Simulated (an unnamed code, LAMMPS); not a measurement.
# Free surface of aqueous Mg2+ and triflate, 2.6 mol of salt per kg of water, from a frame at 280 K (80 atoms): geometry optimisation, part 2 of 4

Wanted: the relaxed structure of free surface of aqueous Mg2+ and triflate, 2.6 mol of salt per kg of water, from a frame at 280 K (80 atoms) and its electronic structure.

unnamed code; Kohn-Sham DFT, r2SCAN+D4, PAW (set soft_2), plane waves.

The cell: 27 O, 2 S, 2 C, 6 F, 42 H and 1 Mg. The network of contacts between molecules at the start is that of the classical potential that made the cell. The Brillouin zone is sampled at Γ only, in a cell whose shortest periodic width is 10 Å.

So far. Step 3 (Single point at the start): Neighbours are counted within 1.21 Å (H-O), 1.88 Å (O-S), 2.52 Å (O-Mg), 1.62 Å (F-C), 2.21 Å (C-S).

## 4. Relaxation

With the cell held, the atoms are moved downhill towards a nearby minimum.

Contents of input.yaml:

```yaml
crystal:
  lattice:
    - [9.57386, 0.0, 0.0]
    - [0.0, 9.57386, 0.0]
    - [0.0, 0.0, 21.24624]
  atoms:
    [... the 80 atom lines of step 3 ...]
kpoints:
  mp_grid: { grid: [1, 1, 1] }
hamiltonian:
  xc: r2scan
  dispersion: d4
scf:
  occupations: { method: fixed }
output:
  forces: true
relax:
  f_tol: 0.03
  max_steps: 200
```

Started as:

```bash
$ dft run input.yaml --threads 4 --pin off --max-ram 8192MiB --backend cpu --events-out ev --progress --plain --runs-dir out
```

Numbers of over 12 decimals in the logs are rounded to 6 here.

Output:

```text
[...]
Crystal: 80 atoms, lattice volume = 1947.405 Å³
Basis set: ecut = 500 eV, 49361 PW (Γ), exchange–correlation on 288×288×640 points (64 copies of the dense FFT grid, shifted against one another)
Bands: 218, of which v1, the nominal top of the filled ones, is band 138 counted from 1 (137 counted from 0)
Symmetry: 1 space group operations
[...]
k-points: 1
[...]
SCF iter   1: F=—  HF=-25125.163529 eV  |F-HF|=—  |Δ(HF+E_count)|=         —  Δρ=5.87e-3  dr2=8.68e-1  dr2_τ=4.34e0  ethr=1.77e-3  ⟨swp⟩=5.0  Hψ=803  notcnv=0  defer=78
[...]
SCF iter   3: F=—  HF=-25124.379986 eV  |F-HF|=—  |Δ(HF+E_count)|=   8.54e-3  Δρ=1.43e-3  dr2=2.08e-2  dr2_τ=2.17e-3  ethr=3.61e-5  ⟨swp⟩=3.0  Hψ=283  notcnv=0  defer=36
automatic band count: iteration 3 solves 176 bands in place of 218: the levels show a gap, and the empty bands left out lie too high to hold charge; the band table lists the bands solved (type scf.n_extra_bands for more)
SCF iter   4: F=—  HF=-25124.385566 eV  |F-HF|=—  |Δ(HF+E_count)|=   5.58e-3  Δρ=6.43e-4  dr2=5.38e-3  dr2_τ=6.94e-4  ethr=7.55e-6  ⟨swp⟩=3.0  Hψ=309  notcnv=0  defer=36
[...]
SCF iter   7: F=-25124.386841 eV  HF=-25124.386839 eV  |F-HF|=2.02e-6  |Δ(HF+E_count)|=   2.91e-5  Δρ=2.06e-5  dr2=5.52e-6  dr2_τ=1.03e-6  ethr=8.15e-9  ⟨swp⟩=5.0  Hψ=631  notcnv=0
SCF 1 converged in 7 iterations: F = -25124.386841 eV  dr2 = 5.52e-6
[...]
relax step   1: F+E_penalty+E_count = -25124.38684058 eV  Δ(F+E_penalty+E_count) = +0.000e0 eV  max|allowed force component| = 2.631e0 eV/Å  Δτ_max = 0.0000 Å  (7 SCF iters, dr2 threshold 2.25e-5 eV, accepted)
[... from here on, the SCF cycles and remarks between the steps are left out ...]
relax step   2: F+E_penalty+E_count = -25126.90310820 eV  Δ(F+E_penalty+E_count) = -2.516e0 eV  max|allowed force component| = 1.435e0 eV/Å  Δτ_max = 0.1918 Å  (7 SCF iters, dr2 threshold 1.00e-4 eV, accepted)
relax step   3: F+E_penalty+E_count = -25127.66530582 eV  Δ(F+E_penalty+E_count) = -7.622e-1 eV  max|allowed force component| = 1.755e0 eV/Å  Δτ_max = 0.1943 Å  (7 SCF iters, dr2 threshold 1.00e-4 eV, accepted)
relax step   4: F+E_penalty+E_count = -25128.01539750 eV  Δ(F+E_penalty+E_count) = -3.501e-1 eV  max|allowed force component| = 1.542e0 eV/Å  Δτ_max = 0.1939 Å  (6 SCF iters, dr2 threshold 1.00e-4 eV, accepted)
relax step   5: F+E_penalty+E_count = -25128.22648848 eV  Δ(F+E_penalty+E_count) = -2.111e-1 eV  max|allowed force component| = 7.155e-1 eV/Å  Δτ_max = 0.1921 Å  (6 SCF iters, dr2 threshold 1.00e-4 eV, accepted)
relax step   6: F+E_penalty+E_count = -25128.35718303 eV  Δ(F+E_penalty+E_count) = -1.307e-1 eV  max|allowed force component| = 4.014e-1 eV/Å  Δτ_max = 0.1949 Å  (6 SCF iters, dr2 threshold 1.00e-4 eV, accepted)
relax step   7: F+E_penalty+E_count = -25128.45409123 eV  Δ(F+E_penalty+E_count) = -9.691e-2 eV  max|allowed force component| = 2.871e-1 eV/Å  Δτ_max = 0.1957 Å  (6 SCF iters, dr2 threshold 3.47e-5 eV, accepted)
relax step   8: F+E_penalty+E_count = -25128.53529692 eV  Δ(F+E_penalty+E_count) = -8.121e-2 eV  max|allowed force component| = 2.358e-1 eV/Å  Δτ_max = 0.1958 Å  (6 SCF iters, dr2 threshold 2.59e-5 eV, accepted)
relax step   9: F+E_penalty+E_count = -25128.60879401 eV  Δ(F+E_penalty+E_count) = -7.350e-2 eV  max|allowed force component| = 3.021e-1 eV/Å  Δτ_max = 0.1976 Å  (6 SCF iters, dr2 threshold 2.85e-5 eV, accepted)
relax step  10: F+E_penalty+E_count = -25128.67437892 eV  Δ(F+E_penalty+E_count) = -6.558e-2 eV  max|allowed force component| = 3.182e-1 eV/Å  Δτ_max = 0.1910 Å  (7 SCF iters, dr2 threshold 6.16e-5 eV, accepted)
relax step  11: F+E_penalty+E_count = -25128.70917670 eV  Δ(F+E_penalty+E_count) = -3.480e-2 eV  max|allowed force component| = 2.424e-1 eV/Å  Δτ_max = 0.1920 Å  (6 SCF iters, dr2 threshold 1.00e-4 eV, accepted)
relax step  12: F+E_penalty+E_count = -25128.73789038 eV  Δ(F+E_penalty+E_count) = -2.871e-2 eV  max|allowed force component| = 1.843e-1 eV/Å  Δτ_max = 0.1532 Å  (6 SCF iters, dr2 threshold 3.41e-5 eV, accepted)
relax step  13: F+E_penalty+E_count = -25128.75764619 eV  Δ(F+E_penalty+E_count) = -1.976e-2 eV  max|allowed force component| = 2.580e-1 eV/Å  Δτ_max = 0.1950 Å  (7 SCF iters, dr2 threshold 1.96e-5 eV, accepted)
relax step  14: F+E_penalty+E_count = -25128.77132872 eV  Δ(F+E_penalty+E_count) = -1.368e-2 eV  max|allowed force component| = 3.886e-1 eV/Å  Δτ_max = 0.1885 Å  (6 SCF iters, dr2 threshold 3.85e-5 eV, accepted)
relax step  15: F+E_penalty+E_count = -25128.78094359 eV  Δ(F+E_penalty+E_count) = -9.615e-3 eV  max|allowed force component| = 1.509e-1 eV/Å  Δτ_max = 0.0649 Å  (5 SCF iters, dr2 threshold 1.00e-4 eV, accepted)
relax step  16: F+E_penalty+E_count = -25128.78922689 eV  Δ(F+E_penalty+E_count) = -8.283e-3 eV  max|allowed force component| = 1.185e-1 eV/Å  Δτ_max = 0.2000 Å  (7 SCF iters, dr2 threshold 3.43e-6 eV, accepted)
relax step  17: F+E_penalty+E_count = -25128.79179000 eV  Δ(F+E_penalty+E_count) = -2.563e-3 eV  max|allowed force component| = 6.278e-2 eV/Å  Δτ_max = 0.0940 Å  (7 SCF iters, dr2 threshold 2.12e-6 eV, accepted)
relax step  18: F+E_penalty+E_count = -25128.79353213 eV  Δ(F+E_penalty+E_count) = -1.742e-3 eV  max|allowed force component| = 5.863e-2 eV/Å  Δτ_max = 0.0448 Å  (7 SCF iters, dr2 threshold 1.11e-6 eV, accepted)
relax step  19: F+E_penalty+E_count = -25128.79573553 eV  Δ(F+E_penalty+E_count) = -2.203e-3 eV  max|allowed force component| = 3.997e-2 eV/Å  Δτ_max = 0.0251 Å  (7 SCF iters, dr2 threshold 9.65e-7 eV, accepted)
relax step  20: F+E_penalty+E_count = -25128.79892937 eV  Δ(F+E_penalty+E_count) = -3.194e-3 eV  max|allowed force component| = 7.037e-2 eV/Å  Δτ_max = 0.0771 Å  (9 SCF iters, accepted)
relax step  21: F+E_penalty+E_count = -25128.80109122 eV  Δ(F+E_penalty+E_count) = -2.162e-3 eV  max|allowed force component| = 1.285e-1 eV/Å  Δτ_max = 0.0781 Å  (7 SCF iters, dr2 threshold 2.30e-6 eV, accepted)
relax step  22: F+E_penalty+E_count = -25128.80317418 eV  Δ(F+E_penalty+E_count) = -2.083e-3 eV  max|allowed force component| = 1.503e-1 eV/Å  Δτ_max = 0.0516 Å  (5 SCF iters, dr2 threshold 1.65e-5 eV, accepted)
relax step  23: F+E_penalty+E_count = -25128.80638250 eV  Δ(F+E_penalty+E_count) = -3.208e-3 eV  max|allowed force component| = 1.364e-1 eV/Å  Δτ_max = 0.0453 Å  (5 SCF iters, dr2 threshold 2.26e-5 eV, accepted)
relax step  24: F+E_penalty+E_count = -25128.81051795 eV  Δ(F+E_penalty+E_count) = -4.135e-3 eV  max|allowed force component| = 2.224e-1 eV/Å  Δτ_max = 0.1372 Å  (7 SCF iters, dr2 threshold 1.53e-5 eV, accepted)
relax step  25: F+E_penalty+E_count = -25128.81137825 eV  Δ(F+E_penalty+E_count) = -8.603e-4 eV  max|allowed force component| = 2.906e-1 eV/Å  Δτ_max = 0.0948 Å  (6 SCF iters, dr2 threshold 4.07e-5 eV, accepted)
relax step  26: F+E_penalty+E_count = -25128.81685261 eV  Δ(F+E_penalty+E_count) = -5.474e-3 eV  max|allowed force component| = 3.343e-1 eV/Å  Δτ_max = 0.0699 Å  (5 SCF iters, dr2 threshold 8.45e-5 eV, accepted)
relax step  27: F+E_penalty+E_count = -25128.82441766 eV  Δ(F+E_penalty+E_count) = -7.565e-3 eV  max|allowed force component| = 2.612e-1 eV/Å  Δτ_max = 0.0712 Å  (5 SCF iters, dr2 threshold 1.00e-4 eV, accepted)
relax step  28: F+E_penalty+E_count = -25128.83098292 eV  Δ(F+E_penalty+E_count) = -6.565e-3 eV  max|allowed force component| = 2.172e-1 eV/Å  Δτ_max = 0.0896 Å  (6 SCF iters, dr2 threshold 4.17e-5 eV, accepted)
relax step  29: F+E_penalty+E_count = -25128.83902156 eV  Δ(F+E_penalty+E_count) = -8.039e-3 eV  max|allowed force component| = 2.248e-1 eV/Å  Δτ_max = 0.1954 Å  (7 SCF iters, dr2 threshold 2.88e-5 eV, accepted)
relax step  30: F+E_penalty+E_count = -25128.84277030 eV  Δ(F+E_penalty+E_count) = -3.749e-3 eV  max|allowed force component| = 1.966e-1 eV/Å  Δτ_max = 0.0707 Å  (5 SCF iters, dr2 threshold 3.49e-5 eV, accepted)
relax step  31: F+E_penalty+E_count = -25128.84609285 eV  Δ(F+E_penalty+E_count) = -3.323e-3 eV  max|allowed force component| = 3.370e-2 eV/Å  Δτ_max = 0.0524 Å  (5 SCF iters, dr2 threshold 2.96e-5 eV, accepted)
relax step  32: F+E_penalty+E_count = -25128.84609936 eV  Δ(F+E_penalty+E_count) = -6.515e-6 eV  max|allowed force component| = 3.495e-2 eV/Å  Δτ_max = 0.0000 Å  (5 SCF iters, accepted)
relax step  33: F+E_penalty+E_count = -25128.84752496 eV  Δ(F+E_penalty+E_count) = -1.426e-3 eV  max|allowed force component| = 4.079e-2 eV/Å  Δτ_max = 0.0547 Å  (8 SCF iters, accepted)
relax step  34: F+E_penalty+E_count = -25128.84824517 eV  Δ(F+E_penalty+E_count) = -7.202e-4 eV  max|allowed force component| = 4.908e-2 eV/Å  Δτ_max = 0.0615 Å  (7 SCF iters, dr2 threshold 1.66e-6 eV, accepted)
relax step  35: F+E_penalty+E_count = -25128.84882595 eV  Δ(F+E_penalty+E_count) = -5.808e-4 eV  max|allowed force component| = 2.094e-2 eV/Å  Δτ_max = 0.0191 Å  (6 SCF iters, dr2 threshold 2.41e-6 eV, accepted)
relax step  36: F+E_penalty+E_count = -25128.84882654 eV  Δ(F+E_penalty+E_count) = -5.913e-7 eV  max|allowed force component| = 2.108e-2 eV/Å  Δτ_max = 0.0000 Å  (3 SCF iters, accepted)
[...]
SCF iter   2: F=-25128.848827 eV  HF=-25128.848827 eV  |F-HF|=9.76e-9  |Δ(HF+E_count)|=   2.47e-8  Δρ=9.25e-7  dr2=6.82e-9  dr2_τ=9.03e-10  ethr=7.96e-12  ⟨swp⟩=3.0  Hψ=493  notcnv=0
SCF 37 converged in 2 iterations: F = -25128.848827 eV  dr2 = 6.82e-9
SCF converged after 2 iterations
Free energy (F): -25128.848827 eV
[...]
Internal energy: -25128.848827 eV  (E = F + TS)
E sigma→0 (E₀):  -25128.848827 eV
Fermi energy:    -5.282585 eV
[...]
--- Forces (eV/Å), atoms counted from 1 ---
  atom   1  O     -0.00139608     0.00428039     0.00266832
  atom   2  S     -0.00182780     0.00146453    -0.01206157
  atom   3  O      0.00179456     0.00459328     0.00191121
  atom   4  O      0.00413553    -0.00126130    -0.00132197
  atom   5  C     -0.01156255    -0.02039389     0.01022639
  atom   6  F      0.00573411     0.00172454     0.00169506
  atom   7  F      0.00205543     0.00521357    -0.00281095
  atom   8  F      0.00139582     0.00445601    -0.00432413
  atom   9  O     -0.00337507     0.00977226     0.00745699
  atom  10  S     -0.00684446    -0.01613541    -0.02108867
  atom  11  O      0.00529812     0.00253023     0.00420023
  atom  12  O      0.00508698     0.00326635     0.00025266
  atom  13  C     -0.01464865    -0.01162362    -0.01038251
  atom  14  F     -0.00203495    -0.00290960     0.00524970
[...]
atom  79  H     -0.00214228    -0.00126087     0.00201526
  atom  80  Mg     0.00396115     0.00402364    -0.00166319
  max |Σ_I F_I| component: 8.04e-5 eV/Å
--- Relaxed structure (36 steps of the walk, 36 accepted, 0 SCFs on fresh bases) ---
  F+E_penalty+E_count = -25128.84882654 eV   max|allowed force component| = 2.108e-2 eV/Å
  atoms:
    - { symbol: O, position: [0.772538, 0.472531, 0.581671] }
    - { symbol: S, position: [0.905221, 0.407772, 0.595070] }
    - { symbol: O, position: [-0.00658843, 0.482435, 0.639540] }
    - { symbol: O, position: [0.980723, 0.356819, 0.539460] }
[...]
- { symbol: Mg, position: [0.227650, 0.676233, 0.447330] }
```

Wall time 6.7 min (4 threads of AMD EPYC 9R45, shared host); peak memory 4.6 GiB.

Step by step (22 of 36):

```
step  energy less that of the first step (eV)  largest force component (eV/Å)
   1                                   0.0000                          2.6306
   3                                  -3.2785                          1.7548
   4                                  -3.6286                          1.5421
   6                                  -3.9703                          0.4014
   8                                  -4.1485                          0.2358
   9                                  -4.2220                          0.3021
  11                                  -4.3223                          0.2424
  13                                  -4.3708                          0.2580
  14                                  -4.3845                          0.3886
  16                                  -4.4024                          0.1185
  18                                  -4.4067                          0.0586
  19                                  -4.4089                          0.0400
  21                                  -4.4143                          0.1285
  23                                  -4.4195                          0.1364
  24                                  -4.4237                          0.2224
  26                                  -4.4300                          0.3342
  28                                  -4.4441                          0.2172
  29                                  -4.4522                          0.2248
  31                                  -4.4593                          0.0337
  33                                  -4.4607                          0.0408
  34                                  -4.4614                          0.0491
  36                                  -4.4620                          0.0211
```

The atoms that moved most (Å):

```
atom      dx      dy      dz  length
 H64   0.027  -0.040  -1.512   1.513
 O53  -0.125   0.137  -1.499   1.511
 F16  -1.213   0.253   0.804   1.477
 H55  -0.261   0.419  -1.318   1.408
 F14  -1.244   0.334  -0.336   1.331
 H54   0.133   0.248  -1.222   1.254
 H58   1.002  -0.613   0.427   1.250
 H69   0.251   1.163  -0.118   1.195
```

The relaxation changed the energy by -55.8 meV/atom, and atoms moved by 0.69 Å r.m.s., 1.5 Å at most.

## 5. Structure statistics after relaxation

Bonds before and after, by the cutoffs listed below:

```
pair  bonds before  bonds after  mean before (Å)  mean after (Å)  spread before (Å)  spread after (Å)
 H-O            42           42            1.000           0.977              0.000             0.011
 O-S             6            6            1.454           1.454              0.019             0.008
O-Mg             6            6            2.038           2.072              0.044             0.037
 F-C             6            6            1.360           1.334              0.022             0.006
 C-S             2            2            1.905           1.853              0.029             0.005
```

Normalised to the volume that the atoms fill. g(r), total and by pair (bins of 0.2 Å):

```
r (Å)  total   H-H    H-O   H-F   H-C   H-S   H-Mg
 0.90   5.50  0.00  15.55  0.00  0.00  0.00   0.00
 1.10   0.25  0.00   0.70  0.00  0.00  0.00   0.00
 1.30   0.45  0.00   0.00  0.00  0.00  0.00   0.00
 1.50   1.55  3.90   0.30  0.00  0.00  0.00   0.00
 1.70   0.63  0.18   1.64  0.00  0.00  0.00   0.00
 1.90   0.90  0.00   2.33  0.00  0.00  0.00   0.00
 2.10   0.87  1.68   0.09  0.35  0.00  0.00   0.00
 2.30   0.75  2.73   0.00  0.00  0.00  0.00   0.00
 2.50   0.53  1.23   0.00  0.00  0.00  0.00   0.00
 2.70   1.06  0.20   0.34  0.92  0.00  1.34  13.94
 2.90   1.03  0.50   0.79  0.00  0.00  2.44   0.00
 3.10   1.24  0.98   2.25  0.34  0.00  1.55   0.00
 3.30   1.30  1.26   2.15  0.31  1.41  0.48   0.00
 3.50   1.15  1.00   1.66  0.97  0.83  0.41   0.78
 3.70   1.19  1.76   1.08  0.86  0.71  1.08   0.72
 3.90   1.11  1.53   1.22  0.53  1.33  0.66   0.67
 4.10   1.09  1.41   0.90  0.39  0.29  1.50   2.38
 4.30   1.19  0.98   1.17  1.18  1.08  2.17   2.20
 4.50   0.96  0.91   0.87  1.06  1.25  2.46   0.49
 4.70   0.98  0.82   1.18  1.13  0.67  0.89   2.72
 4.90   0.84  0.83   0.85  0.90  0.62  0.62   0.41
 5.10   0.97  1.01   1.01  0.58  1.52  0.58   1.92
 5.30   0.84  0.90   0.85  0.83  1.08  1.24   0.35
 5.50   0.96  0.83   1.14  0.83  0.84  0.50   1.35
 5.70   0.94  1.04   0.91  0.82  1.69  1.07   1.53
 5.90   0.86  0.85   0.92  0.96  0.73  1.14   1.46
 6.10   0.87  1.00   0.84  0.72  0.94  1.06   0.26
 6.30   0.91  0.95   0.90  1.09  0.75  1.01   1.00
```

Bonds by pair of elements; cutoffs follow the first minimum of g(r), held within bounds set by covalent radii, and pairs that aren't listed don't count as bonded:

```
pair A-B  cutoff (Å)  bonds  mean length (Å)  spread (Å)  shortest (Å)  B about A  A about B
     H-O        1.21     42            0.977       0.011         0.959          1       1.56
     O-S        1.88      6             1.45       0.008          1.44      0.222          3
    O-Mg        2.52      6             2.07       0.037          2.03      0.222          6
     F-C        1.62      6             1.33       0.006          1.32          1          3
     C-S        2.21      2             1.85       0.005          1.85          1          1
```

How many atoms have how many bonded neighbours:

```
element  mean   1   2  3  4  6
      C     4   0   0  0  2  0
      F     1   6   0  0  0  0
      H     1  42   0  0  0  0
     Mg     6   0   0  0  0  1
      O     2   5  17  5  0  0
      S     4   0   0  0  2  0
```

Bond angles (no mean is given where the spread exceeds 20°):

```
 angle  count  mean (°)  spread (°)
 H-O-H     21       107         1.5
O-Mg-O     15         -           -
H-O-Mg     10       119         4.9
 F-C-S      6       110         0.8
 F-C-F      6       109         0.6
```

Hydrogen bonds between water molecules (O–O under 3.5 Å, H–O···O angle under 30°):

```
hydrogen bonds to other water  molecules
                            0          0
                            1          2
                            2          7
                            3          9
                            4          2
                            5          1
```

First shells of the ions:

```
ion  count                 shell  mean number
 Mg      1  water O within 2.8 A            5
```

Bond length by coordination (bonds to H left out):

```
element  coordination  atoms  mean bond length (Å)
      O             1      5                  1.46
      O             2      1                  1.78
      O             3      5                  2.06
```

Counting bonds as in the table, all C atoms have 4, all F atoms have 1, all H atoms have 1 and all Mg atoms have 6 bonded neighbours. The H-O-H angle averages 107° with a spread of 1.5°. The 21 water molecules hold 2.67 hydrogen bonds each to other water on average, with a mean O–O distance of 2.74 Å. Ion shells in this frame: Mg 5.0 (water O within 2.8 Å).

(Part 2 of 4 ends here.)

[Logs are printed without paths, hosts, clocks, repeated set-up lines and the standing remarks that a program may print on its own settings, such as how far it seeks lower states.]

[Hosts, paths, dates, database ids (printed as entryN), source tags and the programs' standing remarks are cut or masked in the printed files.]
